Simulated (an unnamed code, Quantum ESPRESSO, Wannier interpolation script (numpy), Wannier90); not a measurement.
# 1 ML Co on Mo(110), 1 substrate layers: anomalous Hall and Nernst conductivities from Wannier functions, part 3 of 3

Wanted: a Wannier model of 1 ML Co on Mo(110), 1 substrate layers with spin–orbit coupling, checked against the run, and its Hall response.

Quantum ESPRESSO and Wannier90; PBE, plane waves, spinors with spin–orbit coupling; Wannier interpolation.

So far. Step 2 (The state with spin–orbit coupling): The run ends ferromagnetic, in the typed pattern.

### 9. Interpolation on dense meshes

Level of this step: Wannier interpolation of PBE plane-wave DFT on spinors with spin-orbit coupling, PseudoDojo norm-conserving fully relativistic potentials; rigid bands, intrinsic parts; majority spin along the axis (Wannier interpolation script (numpy)).

The Berry curvature peaks sharply where spin–orbit coupling splits states near the Fermi energy, so the sum is repeated on finer meshes, and a temperature smooths the occupation step.

A script takes Wannier90's subspace and gauge as they are, with no iterations of its own, and reads the exact spin matrices. Pairs of states closer than 0.02 eV are damped in the spin and orbital sums (the key broadening serves the optics alone). Meshes are rounded to multiples of the Wannier mesh, and the results are averaged over the point group, which imposes its zeros and equalities. The key l_leaves_out drops the listed p shells from the orbital operator. The cell holds 16.1 Å along the normal, vacuum included. Logs give S/cm of that cell; tables and results give the sheet's conductance, and components with a current or field along the normal have no meaning. The axis is that of the majority spin, which the programs print as a positive magnetization.

berry.in reads:

```
seed = w
model = wannier90
reduce_mesh = true
fermi_energy = 1.37659
temperature = 300
threads = 2
electrons = 15
moments = -0.000 0.000 0.030  0.000 -0.000 1.813
meshes = 50 50 1  100 100 1  155 155 1
outer_window = -4.9 39.85
frozen_window = -4.9 4.38
l_leaves_out = 2 5  # p shells of the metals
broadening = 0.05
plane = -0.5 -0.5 -0.0  1 0 0  0 1 0
plane_points = 61
node_window = 0.2
node_mesh = 14
```

Command:

```sh
$ python berry.py berry.in
```

What it wrote:

```text
Wannier interpolation of Berry-phase quantities

 bands 160, functions 36, k-points 25 (5 5 1), neighbours 8
 states in the outer window: 136 to 159; frozen: 20 to 26
 subspace: Omega_I = 28.7209 A^2 [...]; least singular value of the projections 7.43e-02; [...]; share on the trial orbitals 0.9703
 total spread 50.1162 A^2
   n      centre (A)                     spread (A^2)
   1    0.0000    0.0000    7.0609     2.4589
   2    0.0000    0.0000    7.0614     2.4535
   3    0.0000    0.0000    6.6689     2.5229
   4    0.0000    0.0000    6.6828     2.5445
   5    0.0000    0.0000    6.8287     2.3435
   6    0.0000    0.0000    6.8234     2.3350
[...]
sums are averaged over 4 operations of the point group (2 with time reversal)
 Fermi level of the model for 15 electrons at 300 K: 1.3883 eV (+12 meV from the typed one)
 model ready after 5 s

 anomalous Hall conductivity at the Fermi level (S/cm)
   mesh            T = 0: yz          zx          xy    |  T: yz          zx          xy       seconds   points summed
   50   50    1          0.0         0.0       -78.0  |         0.0         0.0       -55.3       3.5      2500
  100  100    1          0.0         0.0       -38.4  |         0.0         0.0        13.1       3.8      2775
  155  155    1          0.0         0.0       -23.8  |         0.0         0.0        -7.1       8.6      6400
 mesh 50 50 1: spin Hall z:xy x:yz y:zx      -7.2       7.2      -3.3; orbital    1882.0    -439.9     936.7; Nernst   0.000   0.000   0.437
 mesh 100 100 1: spin Hall z:xy x:yz y:zx     -35.3       7.8      -4.7; orbital    1860.6    -440.3     949.1; Nernst   0.000   0.000   1.163
 mesh 155 155 1: spin Hall z:xy x:yz y:zx     -32.6       8.1      -3.7; orbital    1865.0    -440.4     948.2; Nernst   0.000   0.000   1.153
 largest part removed by the averaging on the shifted mesh 50 50 1 (noise of model and mesh): ahc 1, shc 40, ohc 68

 at the Fermi level, T = 300 K: states below 15.000, density of states 3.653 /eV a cell
 anomalous Nernst conductivity yz zx xy (A/(m K)):     0.000     0.000     1.153
 plasma energies xx yy zz (eV):    3.043    3.517    0.000
 spin moment of the model (muB):    0.000    0.000    1.726
 orbital moment about the atoms (muB):   0.0000   0.0000   0.1271
 spin Hall conductivity ((hbar/e) S/cm); rows current, columns field
   x         0.0        0.0        0.0
             0.0        0.0        8.1
             0.0        7.4        0.0
   y         0.0        0.0       -3.2
             0.0        0.0        0.0
            -3.7        0.0        0.0
   z         0.0      -32.6        0.0
            58.5        0.0        0.0
             0.0        0.0        0.0
 orbital (atom-centred) Hall conductivity ((hbar/e) S/cm); rows current, columns field
   x         0.0        0.0        0.0
             0.0        0.0     -440.4
             0.0     -757.7        0.0
   y         0.0        0.0      434.2
             0.0        0.0        0.0
           948.2        0.0        0.0
   z         0.0     1865.0        0.0
          -837.8        0.0        0.0
             0.0        0.0        0.0
 Berry curvature dipole D_ab:   0.0000  -0.0154   0.0000   0.0096   0.0000   0.0000   0.0000   0.0000   0.0000

[...]
curvature map on 61 x 61 points: largest |Omega| x y z (A^2)       12.3       21.6      717.3

 touching points of neighbouring bands within 0.2 eV: 2 found (1 s; the search isn't exhaustive)
    k (fractional)              lower band  E-EF (eV)  Chern number
  -0.3788   0.2524   0.0000       15      -0.055 line or unresolved
  -0.2524   0.3788   0.0000       15      -0.055 line or unresolved

 done after 25 s
```

Run time: 26 s. Hardware: 2 threads of Arm Neoverse V1, shared host; peak memory 0.43 GiB.

The model follows the run's bands within 1.5 eV of the Fermi energy to 17 meV r.m.s. and 91 meV at worst, inside the 50 and 400 meV that were set as limits.

On the meshes from coarse to fine the Hall conductance at 300 K reads -0.230, 0.054 and -0.029 e²/h. The value is small, and the last step changes it by about 0.08.

On the meshes from coarse to fine the spin Hall component z:xy at 300 K reads -0.030, -0.147 and -0.135 (hbar/e) e²/h. The last step changes it by about 8 %.

T = 300 K, mesh [155, 155, 1]. Table of anomalous Hall conductivity, xy by shift of the Fermi energy, zero at the neutral filling:

```tsv
shift of the Fermi energy (eV)	anomalous Hall conductivity, xy (e²/h)
-1.50	-0.861
-1.35	-0.146
-1.20	0.019
-1.05	0.272
-0.95	-0.304
-0.80	-1.34
-0.65	0.236
-0.50	1.10
-0.35	0.989
-0.20	0.828
-0.05	0.277
0.00	-0.029
0.05	-0.319
0.20	-0.235
0.35	0.65
0.50	0.155
0.65	0.445
0.80	0.714
0.95	0.588
1.05	0.548
1.20	0.3
1.35	-0.109
1.50	-0.32
```

T = 300 K, mesh [155, 155, 1]. The spin Hall conductivity, z:xy by shift of the Fermi energy, zero at the neutral filling:

shift of the Fermi energy (eV), spin Hall conductivity, z:xy ((hbar/e) e²/h) and a bar from the least value:
```
    -1.50     -0.197 ###################
    -1.35     -0.818 
    -1.20     -0.362 ##############
    -1.05     -0.219 ##################
    -0.95     -0.384 #############
    -0.80     -0.797 #
    -0.65     -0.652 #####
    -0.50     -0.392 #############
    -0.35     -0.127 #####################
    -0.20     -0.319 ###############
    -0.05     -0.172 ###################
     0.00     -0.135 ####################
     0.05     -0.175 ###################
     0.20     -0.287 ################
     0.35     -0.687 ####
     0.50     -0.261 #################
     0.65      0.184 ##############################
     0.80      0.105 ############################
     0.95      0.181 ##############################
     1.05     -0.290 ################
     1.20     -0.509 #########
     1.35     -0.174 ###################
     1.50      0.041 ##########################
```

Sign(Ω) log10(1 + |Ω|/Å²), Ω along z of the filled states over k along [1.0, 0.0, 0.0] and k along [0.0, 1.0, 0.0].

Values, 12 rows by 16 columns, each cell a mean:
```
 0.07  0.09  0.08 -0.05 -0.04  0.18  0.20  0.25  0.49  0.20  0.73  0.21  0.03  0.02  0.05  0.06
 0.09  0.14  0.14 -0.41 -0.15 -0.03  0.08  0.07  0.17  0.11  0.05  0.04  0.01  0.01  0.04  0.05
-0.08 -0.11 -0.42 -0.53 -0.21  0.05  0.05  0.00  0.00 -0.08 -0.05 -0.05 -0.03 -0.05  0.11 -0.06
-0.04 -0.10 -0.09 -0.17 -0.18 -0.38 -0.13 -0.13  0.01  0.03 -0.26 -0.12 -0.09 -0.16  0.01  0.09
 0.32  0.08  0.02  0.04 -0.23 -0.27 -0.13 -0.17 -0.58 -0.17 -0.10 -0.11  0.01  0.04  0.02  0.15
 0.25  0.09  0.04  0.02 -0.12 -0.12 -0.18 -0.16 -0.29 -0.64 -0.42  0.01 -0.06  0.10  0.38  0.39
 0.40  0.37  0.07 -0.05  0.06 -0.29 -0.58 -0.29 -0.14 -0.12 -0.12 -0.16  0.05  0.04  0.13  0.28
 0.61  0.12 -0.01 -0.07 -0.12 -0.09 -0.21 -0.71 -0.15  0.01 -0.18 -0.21  0.09  0.07  0.10  0.63
 0.27  0.17  0.01 -0.07 -0.13 -0.24  0.02 -0.07 -0.18 -0.11 -0.36 -0.18 -0.17 -0.04 -0.04  0.11
-0.06  0.11 -0.03 -0.04 -0.15  0.05 -0.03 -0.01  0.02  0.10  0.10 -0.21 -0.52 -0.41 -0.10 -0.07
 0.05  0.04  0.01  0.00 -0.09 -0.07  0.14  0.19  0.08  0.09  0.02 -0.08 -0.40  0.12  0.13  0.09
 0.06  0.05  0.02  0.03  0.11  0.16  0.08  0.48  0.27  0.37  0.44  0.05 -0.04  0.08  0.09  0.07
```
Columns: k along [1.0, 0.0, 0.0] from -0.5 to 0.5; rows upwards: k along [0.0, 1.0, 0.0] from -0.5 to 0.5.

### 10. Outcome

| Quantity | Value |
| --- | --- |
| state | ferromagnetic |
| anomalous Hall conductivity at 300 K, σ_xy | -0.029 e²/h |
| anomalous Nernst conductivity at 300 K | 1.9 nA/K, in doubt |
| spin Hall conductivity z:xy (spin:current,field) at 300 K | -0.135 (hbar/e) e²/h |
| Wannier functions | 36, miss along the path 17 meV r.m.s. near the Fermi energy |

At 300 K the intrinsic Hall conductivity of the sheet is -0.029 e²/h (in doubt, see below). The spin Hall conductivity z:xy is -0.135 (hbar/e) e²/h. Within ±1.0 eV this spin Hall component is largest in size, about -0.95, with the Fermi energy shifted by -0.75 eV, and it changes sign in that range; away from zero shift the mesh wasn't checked. In doubt: the Hall value (not converged in the mesh), the Nernst value (the coarsest mesh lies far off, so two meshes alone agree; on a common mesh the model from a second program gives 1.16 against 1.86 for one component) and the spin Hall value (on the coarsest mesh the averaging over the point group removed a part that isn't small against it). A shift of the Fermi energy by ±0.1 eV moves the largest component between -0.426 and 0.456 e²/h, so doping, disorder or another functional can change it much. The curve is so steep there that the model's miss of 17 meV alone stands for about 0.10 e²/h. The curvature is concentrated in small spots (up to 717 Å² on the map), which is why the sums need dense meshes. In the results only the spin Hall component with the spin along the moments is given; where spin–orbit splittings are small, it also hangs on the damping of close pairs (0.02 eV here). Only the intrinsic part is computed; wherever there are carriers, scattering adds side-jump and skew parts of either sign. The typed magnetic state was kept; it was not shown to be the lowest, and a real sample may order otherwise. The atoms were not relaxed.

[Logs and program files are shortened in this print: banners, set-up blocks, solver, clock and traceback lines can be left out without a mark of their own.]

[Logs are printed without paths, hosts, clocks, repeated set-up lines and the standing remarks that a program may print on its own settings, such as how far it seeks lower states.]

[Hosts, paths, dates, database ids (printed as entryN), source tags and the programs' standing remarks are cut or masked in the printed files.]

[Where a cell is said to come from a database of computed structures, the database is the Materials Project.]

[Lattice constants of own cells that a recipe calls measured were typed without a cited source.]

[This study's Quantum ESPRESSO runs used version 7.5.]
